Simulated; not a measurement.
# How the conductance of ZrC/GaN/ZrC changes with thickness, part 5 of 5

Aim: the conductance of ZrC/GaN/ZrC junctions as the barrier thickens. Both electrodes are ZrC rock salt(001); the barrier is GaN zinc blende(001) (Ga and Ga faces). In the first transport cell, after relaxation, the nearest pair of electrode and barrier is C–Ga at 2.93 Å, at a slant, at the lower face and C–Ga at 2.44 Å, at a slant, at the upper one. All share a net of side 3.33 Å, which strains the lower electrode by +0.0 % and the barrier by +3.5 %, against typed lattice constants near PBE's. The first steps treat the bulk electrodes alone.

PBE DFT, plane waves, PAW files (the session's first sound run).

So far, transmission at the Fermi level (a spin, zone mean): step 4 (T(E) of the junction) 0.0123; step 5 (53 atoms, atomic planes in the barrier 5, gap between the …) 0.0208; step 6 (55 atoms, atomic planes in the barrier 7, gap between the …) 0.0159. Also channels of the lower lead: step 4 0.36.

## 7. Conductance on a fine mesh, 57 atoms

Level of this step: PBE DFT, plane waves, PAW files; ballistic transmission by layer matching between semi-infinite leads.

System of this step: ZrC/GaN/ZrC. The cell holds 57 atoms: 24 C, 24 Zr, 5 Ga and 4 N. Its edges and angles: a = 3.330 Å, b = 3.330 Å, c = 79.099 Å, α = 90.0°, β = 90.0°, γ = 90.0°. Regions: left electrode, 24 atoms (12 C and 12 Zr); barrier, 9 atoms (5 Ga and 4 N); right electrode, 24 atoms (12 C and 12 Zr). Vacuum lies along c.

Barrier layers are added or taken out in the middle, and the relaxed faces stay.

Contents of input.yaml:

```yaml
crystal:
  lattice:
    - [3.33, 0.0, 0.0]
    - [0.0, 3.33, 0.0]
    - [0.0, 0.0, 79.0994256115]
  atoms:
    - { symbol: C, position: [0.5, 0.5, 0.0884962178] }
    - { symbol: Zr, position: [0.0, 0.0, 0.0884962178] }
    - { symbol: C, position: [0.0, 0.0, 0.118250492] }
    - { symbol: Zr, position: [0.5, 0.5, 0.118250492] }
    - { symbol: C, position: [0.5, 0.5, 0.1480047662] }
    - { symbol: Zr, position: [0.0, 0.0, 0.1480047662] }
    - { symbol: C, position: [0.0, 0.0, 0.1777590404] }
    - { symbol: Zr, position: [0.5, 0.5, 0.1777590404] }
    - { symbol: C, position: [0.5, 0.5, 0.2075133145] }
    - { symbol: Zr, position: [0.0, 0.0, 0.2075133145] }
    - { symbol: C, position: [0.0, 0.0, 0.2372675887] }
    - { symbol: Zr, position: [0.5, 0.5, 0.2372675887] }
    - { symbol: C, position: [0.5, 0.5, 0.2670218629] }
    - { symbol: Zr, position: [0.0, 0.0, 0.2670218629] }
    - { symbol: C, position: [0.0, 0.0, 0.296776137] }
    - { symbol: Zr, position: [0.5, 0.5, 0.296776137] }
    - { symbol: C, position: [0.5, 0.5, 0.3265304112] }
    - { symbol: Zr, position: [0.0, 0.0, 0.3265304112] }
    - { symbol: C, position: [0.0, 0.0, 0.3562846854] }
    - { symbol: Zr, position: [0.5, 0.5, 0.3562846854] }
    - { symbol: C, position: [0.5, 0.5, 0.3860389596] }
    - { symbol: Zr, position: [0.0, 0.0, 0.3860389596] }
    - { symbol: C, position: [0.0, 0.0, 0.4158388329] }
    - { symbol: Zr, position: [0.5, 0.5, 0.4150531095] }
    - { symbol: Ga, position: [0.5, 0.0, 0.4463600706] }
    - { symbol: "N", position: [0.0, 0.0, 0.4613636229] }
    - { symbol: Ga, position: [0.0, 0.5, 0.4745501527] }
    - { symbol: "N", position: [0.5, 0.5, 0.4889317841] }
    - { symbol: Ga, position: [0.5, 0.0, 0.5022054501] }
    - { symbol: "N", position: [0.0, 0.0, 0.5165694709] }
    - { symbol: Ga, position: [0.0, 0.5, 0.5298705648] }
    - { symbol: "N", position: [0.5, 0.5, 0.5443223266] }
    - { symbol: Ga, position: [0.5, 0.0, 0.558098739] }
    - { symbol: C, position: [0.0, 0.0, 0.58070713] }
    - { symbol: Zr, position: [0.5, 0.5, 0.5859196421] }
    - { symbol: C, position: [0.5, 0.5, 0.6139610404] }
    - { symbol: Zr, position: [0.0, 0.0, 0.6139610404] }
    - { symbol: C, position: [0.0, 0.0, 0.6437153146] }
    - { symbol: Zr, position: [0.5, 0.5, 0.6437153146] }
    - { symbol: C, position: [0.5, 0.5, 0.6734695888] }
    - { symbol: Zr, position: [0.0, 0.0, 0.6734695888] }
    - { symbol: C, position: [0.0, 0.0, 0.703223863] }
    - { symbol: Zr, position: [0.5, 0.5, 0.703223863] }
    - { symbol: C, position: [0.5, 0.5, 0.7329781371] }
    - { symbol: Zr, position: [0.0, 0.0, 0.7329781371] }
    - { symbol: C, position: [0.0, 0.0, 0.7627324113] }
    - { symbol: Zr, position: [0.5, 0.5, 0.7627324113] }
    - { symbol: C, position: [0.5, 0.5, 0.7924866855] }
    - { symbol: Zr, position: [0.0, 0.0, 0.7924866855] }
    - { symbol: C, position: [0.0, 0.0, 0.8222409596] }
    - { symbol: Zr, position: [0.5, 0.5, 0.8222409596] }
    - { symbol: C, position: [0.5, 0.5, 0.8519952338] }
    - { symbol: Zr, position: [0.0, 0.0, 0.8519952338] }
    - { symbol: C, position: [0.0, 0.0, 0.881749508] }
    - { symbol: Zr, position: [0.5, 0.5, 0.881749508] }
    - { symbol: C, position: [0.5, 0.5, 0.9115037822] }
    - { symbol: Zr, position: [0.0, 0.0, 0.9115037822] }
kpoints:
  mp_grid: { grid: [8, 8, 1] }
scf:
  occupations: { method: fermi_dirac, width: 0.1 }
  max_iter: 150
hamiltonian:
  xc: pbe
output:
  transmission:
    kmesh: [24, 24]
    e_range: [-0.26, 0.27]
    de: 0.0375
    leads: [[10, 12], [45, 47]]
```

The run is started by

```bash
dft run input.yaml --threads 4 --pin off --max-ram 10240MiB --backend cpu --events-out ev --progress --plain --runs-dir out
```

Numbers of over 12 decimals in the logs are rounded to 6 here.

What it wrote:

```text
[...]
Crystal: 57 atoms, lattice volume = 877.126 Å³
Basis set: ecut = 420 eV, 17273 PW (Γ)
Bands: 292, of which v1, the nominal top of the filled ones, is band 235 counted from 1 (234 counted from 0)
Symmetry: 4 space group operations
[...]
k-points: 25 of 64
[...]
channels       : 2.777778e-1 a spin
[...]
slowest decay  : 0.0150 /Å at (0.3333, 0.2500)
[...]
filled         : 41.3 meV under the level at which it is neutral
    channels       : 3.055556e-1 a spin
[...]
slowest decay  : 0.0079 /Å at (0.1250, 0.0000)
  junction   : crystal 0 to crystal 1, 19.25 to 58.46 Å
    transmission   : 1.685348e-2 a spin
[...]
resistance     : 7.5293e-2 Ω µm² beyond half of each lead's own
[key lines of the parts left out:]
SCF converged after 10 iterations
Free energy (F): -126924.912623 eV
Fermi energy:    11.397088 eV
```

Wall time 16 min (4 threads of Arm Neoverse V1, shared host); peak memory 7.2 GiB; 59 min of CPU time.

G = 1.3e13 S/m² (1/G = 0.0799 Ω µm²), 1.0 times the step before of this kind, a change inside the error estimates. The largest error estimate is 44 %, from the mesh across the current. In the worse lead the potential repeats within 6.3 meV, which the program lets pass, though it still puts 8.7 % of error on the junction's conductance through them.

## 8. Conductance, 59 atoms

System of this step: ZrC/GaN/ZrC. The cell holds 59 atoms: 24 C, 24 Zr, 6 Ga and 5 N. Cell: a = 3.330 Å, b = 3.330 Å, c = 81.286 Å, α = 90.0°, β = 90.0°, γ = 90.0°. Regions: left electrode, 24 atoms (12 C and 12 Zr); barrier, 11 atoms (6 Ga and 5 N); right electrode, 24 atoms (12 C and 12 Zr). Vacuum lies along c.

Barrier layers are added or taken out in the middle, and the relaxed faces stay.

Contents of input.yaml:

```yaml
crystal:
  lattice:
    - [3.33, 0.0, 0.0]
    - [0.0, 3.33, 0.0]
    - [0.0, 0.0, 81.285550767]
  atoms:
    - { symbol: C, position: [0.5, 0.5, 0.0861161662] }
    - { symbol: Zr, position: [0.0, 0.0, 0.0861161662] }
    - { symbol: C, position: [0.0, 0.0, 0.1150702174] }
    - { symbol: Zr, position: [0.5, 0.5, 0.1150702174] }
    - { symbol: C, position: [0.5, 0.5, 0.1440242685] }
    - { symbol: Zr, position: [0.0, 0.0, 0.1440242685] }
    - { symbol: C, position: [0.0, 0.0, 0.1729783197] }
    - { symbol: Zr, position: [0.5, 0.5, 0.1729783197] }
    - { symbol: C, position: [0.5, 0.5, 0.2019323709] }
    - { symbol: Zr, position: [0.0, 0.0, 0.2019323709] }
    - { symbol: C, position: [0.0, 0.0, 0.2308864221] }
    - { symbol: Zr, position: [0.5, 0.5, 0.2308864221] }
    - { symbol: C, position: [0.5, 0.5, 0.2598404732] }
    - { symbol: Zr, position: [0.0, 0.0, 0.2598404732] }
    - { symbol: C, position: [0.0, 0.0, 0.2887945244] }
    - { symbol: Zr, position: [0.5, 0.5, 0.2887945244] }
    - { symbol: C, position: [0.5, 0.5, 0.3177485756] }
    - { symbol: Zr, position: [0.0, 0.0, 0.3177485756] }
    - { symbol: C, position: [0.0, 0.0, 0.3467026267] }
    - { symbol: Zr, position: [0.5, 0.5, 0.3467026267] }
    - { symbol: C, position: [0.5, 0.5, 0.3756566779] }
    - { symbol: Zr, position: [0.0, 0.0, 0.3756566779] }
    - { symbol: C, position: [0.0, 0.0, 0.4046551019] }
    - { symbol: Zr, position: [0.5, 0.5, 0.40389051] }
    - { symbol: Ga, position: [0.5, 0.0, 0.4343554896] }
    - { symbol: "N", position: [0.0, 0.0, 0.4489555305] }
    - { symbol: Ga, position: [0.0, 0.5, 0.4617874167] }
    - { symbol: "N", position: [0.5, 0.5, 0.4757822629] }
    - { symbol: Ga, position: [0.5, 0.0, 0.4886989418] }
    - { symbol: "N", position: [0.0, 0.0, 0.5026766511] }
    - { symbol: Ga, position: [0.0, 0.5, 0.51559333] }
    - { symbol: "N", position: [0.5, 0.5, 0.5295710393] }
    - { symbol: Ga, position: [0.5, 0.0, 0.5425144083] }
    - { symbol: "N", position: [0.0, 0.0, 0.5565774988] }
    - { symbol: Ga, position: [0.0, 0.5, 0.569983403] }
    - { symbol: C, position: [0.5, 0.5, 0.5919837552] }
    - { symbol: Zr, position: [0.0, 0.0, 0.59705608] }
    - { symbol: C, position: [0.0, 0.0, 0.6243433221] }
    - { symbol: Zr, position: [0.5, 0.5, 0.6243433221] }
    - { symbol: C, position: [0.5, 0.5, 0.6532973733] }
    - { symbol: Zr, position: [0.0, 0.0, 0.6532973733] }
    - { symbol: C, position: [0.0, 0.0, 0.6822514244] }
    - { symbol: Zr, position: [0.5, 0.5, 0.6822514244] }
    - { symbol: C, position: [0.5, 0.5, 0.7112054756] }
    - { symbol: Zr, position: [0.0, 0.0, 0.7112054756] }
    - { symbol: C, position: [0.0, 0.0, 0.7401595268] }
    - { symbol: Zr, position: [0.5, 0.5, 0.7401595268] }
    - { symbol: C, position: [0.5, 0.5, 0.7691135779] }
    - { symbol: Zr, position: [0.0, 0.0, 0.7691135779] }
    - { symbol: C, position: [0.0, 0.0, 0.7980676291] }
    - { symbol: Zr, position: [0.5, 0.5, 0.7980676291] }
    - { symbol: C, position: [0.5, 0.5, 0.8270216803] }
    - { symbol: Zr, position: [0.0, 0.0, 0.8270216803] }
    - { symbol: C, position: [0.0, 0.0, 0.8559757315] }
    - { symbol: Zr, position: [0.5, 0.5, 0.8559757315] }
    - { symbol: C, position: [0.5, 0.5, 0.8849297826] }
    - { symbol: Zr, position: [0.0, 0.0, 0.8849297826] }
    - { symbol: C, position: [0.0, 0.0, 0.9138838338] }
    - { symbol: Zr, position: [0.5, 0.5, 0.9138838338] }
kpoints:
  mp_grid: { grid: [8, 8, 1] }
scf:
  occupations: { method: fermi_dirac, width: 0.1 }
  max_iter: 150
hamiltonian:
  xc: pbe
output:
  transmission:
    kmesh: [24, 24]
    e_range: [-0.26, 0.27]
    de: 0.0375
    leads: [[10, 12], [47, 49]]
```

What it wrote:

```text
Engine: dft, aarch64-unknown-linux-gnu
Pseudopotentials: kind: paw
Pseudopotential: C, paw, valence charge 4, recommended cutoff 420 eV (normal), C.paw
Pseudopotential: Zr, paw, valence charge 12, recommended cutoff 420 eV (normal), Zr.paw
Pseudopotential: Ga, paw, valence charge 13, recommended cutoff 420 eV (normal), Ga.paw
Pseudopotential: N, paw, valence charge 5, recommended cutoff 420 eV (normal), N.paw
Functional definition: PBE
  parameter kappa = 0.804
  parameter beta = 0.066725
  exchange = pbe_x(kappa = kappa, mu = beta*pi^2/3)
  correlation = pbe_c(beta = beta)
Crystal: 59 atoms, lattice volume = 901.367 Å³
Basis set: ecut = 420 eV, 17743 PW (Γ)
Bands: 303, of which v1, the nominal top of the filled ones, is band 244 counted from 1 (243 counted from 0)
Symmetry: 4 space group operations
Space group: Pmm2 (ITA 25), of the structure as read, at distance tolerance 9.7e-5 Å
k-points: 25 of 64
Non-local potential: C, projectors of the file, l = 0: 2, l = 1: 2, l = 2: 1
Non-local potential: Zr, projectors of the file, l = 0: 3, l = 1: 2, l = 2: 2, l = 3: 2
Non-local potential: Ga, projectors of the file, l = 0: 2, l = 1: 2, l = 2: 3, l = 3: 1
Non-local potential: N, projectors of the file, l = 0: 2, l = 1: 2, l = 2: 1
PAW form: soft (Blöchl's): semilocal exchange-correlation on the pseudo side does not see the compensation charge
PAW one-centre angular grid: C, 110 points (default); XC on 64 Gauss nodes
PAW one-centre angular grid: Zr, 590 points (default); XC on 64 Gauss nodes
PAW one-centre angular grid: Ga, 590 points (default); XC on 64 Gauss nodes
PAW one-centre angular grid: N, 110 points (default); XC on 64 Gauss nodes
Initial density: superposition of atomic densities (neutral atoms: chi_scale 0, normalization atom), corrected by the library's trained network
Initial wavefunctions: pseudopotential atomic-orbital guess
Functional: x = pbe(κ = 0.804, μ = 0.219515), c = pbe(β = 0.066725)
SCF iter   1: F=—  HF=-131092.872524 eV  |F-HF|=—  |Δ(HF+E_count)|=         —  Δρ=3.37e-3  dr2=1.19e1  ethr=1.77e-3  ⟨swp⟩=8.4  Hψ=33112  notcnv=0  defer=152
preconditioner: auto → LDOS  [metal: Δε(μ)=0.009 eV  Ē_g=16.118 eV  σ=0.100 eV  W_gap=0.02  n_scr=226 (ndim 8)  ℏωp=25.9 eV  f_vac=0.132  D(μ)=8.73/eV (n_scr^D=34)  β→1.0]
SCF iter   2: F=—  HF=-131092.819082 eV  |F-HF|=—  |Δ(HF+E_count)|=   5.34e-2  Δρ=2.96e-3  dr2=2.41e0  ethr=1.77e-3  ⟨swp⟩=2.3  Hψ=9191  notcnv=0  defer=261
SCF iter   3: F=—  HF=-131092.763179 eV  |F-HF|=—  |Δ(HF+E_count)|=   5.59e-2  Δρ=8.65e-4  dr2=9.86e-2  ethr=4.95e-4  ⟨swp⟩=2.0  Hψ=9024  notcnv=0  defer=290
SCF iter   4: F=—  HF=-131092.759477 eV  |F-HF|=—  |Δ(HF+E_count)|=   3.70e-3  Δρ=3.30e-4  dr2=5.36e-3  ethr=2.02e-5  ⟨swp⟩=2.0  Hψ=9519  notcnv=0  defer=232
SCF iter   5: F=—  HF=-131092.759114 eV  |F-HF|=—  |Δ(HF+E_count)|=   3.63e-4  Δρ=1.25e-4  dr2=5.98e-4  ethr=1.10e-6  ⟨swp⟩=2.3  Hψ=10419  notcnv=0  defer=232
SCF iter   6: F=—  HF=-131092.759103 eV  |F-HF|=—  |Δ(HF+E_count)|=   1.14e-5  Δρ=6.14e-5  dr2=1.35e-4  ethr=1.23e-7  ⟨swp⟩=2.9  Hψ=10633  notcnv=0  defer=232
SCF iter   7: F=—  HF=-131092.759096 eV  |F-HF|=—  |Δ(HF+E_count)|=   6.57e-6  Δρ=2.27e-5  dr2=2.21e-5  ethr=2.78e-8  ⟨swp⟩=2.2  Hψ=10082  notcnv=0  defer=232
SCF iter   8: F=—  HF=-131092.760414 eV  |F-HF|=—  |Δ(HF+E_count)|=   1.32e-3  Δρ=9.71e-6  dr2=5.27e-6  ethr=4.53e-9  ⟨swp⟩=2.0  Hψ=10125  notcnv=0  defer=245
SCF iter   9: F=—  HF=-131092.760414 eV  |F-HF|=—  |Δ(HF+E_count)|=   1.90e-7  Δρ=3.73e-6  dr2=5.47e-7  ethr=1.08e-9  ⟨swp⟩=2.1  Hψ=9578  notcnv=0  defer=245
SCF iter  10: F=-131092.760415 eV  HF=-131092.760415 eV  |F-HF|=2.98e-8  |Δ(HF+E_count)|=   5.03e-8  Δρ=1.55e-6  dr2=5.50e-8  ethr=2.05e-11  ⟨swp⟩=20.8  Hψ=29868  notcnv=0
SCF 1 converged in 10 iterations: F = -131092.760415 eV  dr2 = 5.50e-8
[...]
transmission: 1217 of 12168 steps passed
WARN: the run was ended behind the SCF: a stop after 1224 completed steps of the transmission. The result of record stands; what else was asked for is given out only as far as it was finished by then, or is formed of that. The run will not end as completed
SCF converged after 10 iterations
Free energy (F): -131092.760415 eV
Harris-Foulkes:  -131092.760415 eV  (|F-HF|=2.98e-8)
Internal energy: -131092.451817 eV  (E = F + TS)
E sigma→0 (E₀):  -131092.606116 eV
Entropy (-TS):   -0.308598 eV (-5.230 meV/atom)
Fermi energy:    11.372599 eV
--- Per-component energies (eV) ---
  E_band       = -2557.438789
  E_kinetic    = 11455.106812
  E_local      = -668118.732285  (includes V_loc(G=0)·N_el)
  E_nonlocal   = 5301.349699
  E_hartree    = 330113.080328
  E_xc         = -5773.546607
  E_vxc        = -6776.433504  (∫ρ·V_xc dr)
  E_paw        = -85835.752348  (= ΣΔE_a)
  E_vpaw       = -4644.825522  (= ΣTr[D̂ρ^β])
  E_aug_tail   = 0.000584  (compensation charges beyond the density's cutoff)
  E_ewald      = 281766.042001
  E_smearing   = -0.308598  (= −TS)
  E_closure    = -0.000000  (closes the sum)
  Σ components = -131092.760415   (vs F -131092.760415, Δ=0.00e0)
--- Band table (eV; the first three rows and the last of 25) ---
  k-point 0: bands = [... 240 lower, 11.3934, 11.4131, 11.4136, 11.4578, 11.4681, 11.4841, 11.4903, 11.4930, ... 55 higher]
  k-point 1: bands = [... 240 lower, 11.2472, 11.2890, 11.2892, 11.4992, 11.5802, 11.7396, 11.7596, 11.7709, ... 55 higher]
  k-point 2: bands = [... 240 lower, 10.2777, 10.2836, 11.2656, 11.5847, 12.4632, 12.8424, 12.8576, 12.8696, ... 55 higher]
  k-point 24: bands = [... 240 lower, 11.1274, 11.1277, 11.1753, 11.2798, 11.3093, 11.5415, 11.5452, 11.5969, ... 55 higher]
Error: SIGTERM received: cancelled by the caller after 1224 completed steps of the transmission, in an analysis behind the self-consistent cycle: that cycle's result was reported, and what else the deck asks for behind it is given out only as far as it was finished by then, or is formed of that: a resume of the run directory makes the rest
```

Wall time 9.5 min (4 threads); peak memory 7.7 GiB.

The run was cut off at the time limit after its SCF cycle had converged; no result of it is taken.

The program's message: “Error: SIGTERM received: cancelled by the caller after 1224 completed steps of the transmission, in an analysis behind the self-consistent cycle: that cycle's result was reported, and what else the de …”

## 9. Decay with thickness

This step: Fit of the logarithm of the conductance against the barrier's thickness, from PBE DFT, plane waves, PAW files.

No new run: the logarithm is fitted against the thickness.

This step gave:

```
decay constant of the conductance : 0.06 Å⁻¹
r.m.s. misfit of ln G             : 0.07
```

From the end points alone, β = ln(1.64e+13 / 1.25e+13) / 4.37 Å = 0.27 / 4.37 Å = 0.06 Å⁻¹. One end point carries an error estimate of 44 %; a factor of 1.4 on it would move β by 0.08 Å⁻¹.

## 10. Summary of results

```yaml
1_g_at_8p91_a_gap: 0.0611 Ω um²
1_g_at_13p3_a_gap: 0.0799 Ω um²
decay_constant_beta: 0.06 Å⁻¹
```

In words: A fit of ln G against d gives β = 0.06 Å⁻¹, and step by step the slopes are 0.13 and -0.01 Å⁻¹. G changes little with thickness, so the layer is hardly a tunnel barrier here. At the Fermi level the layers of the barrier in the wide-window run (9 planes) hold from 0.011 to 0.27 states an eV and atom. The program's largest error estimate on these conductances is 44 %, from the mesh across the current, in the run that gave 1.3e13 S/m². No spin-orbit coupling, phonons, disorder or image charges enter; the interfaces are ordered, one cell wide and lattice-matched by strain. Semilocal gaps are too small, which can bring a band edge of the barrier nearer to the Fermi level than it is.

[Logs are printed without paths, hosts, clocks, repeated set-up lines and the standing remarks that a program may print on its own settings, such as how far it seeks lower states.]

[Hosts, paths, dates, database ids (printed as entryN), source tags and the programs' standing remarks are cut or masked in the printed files.]
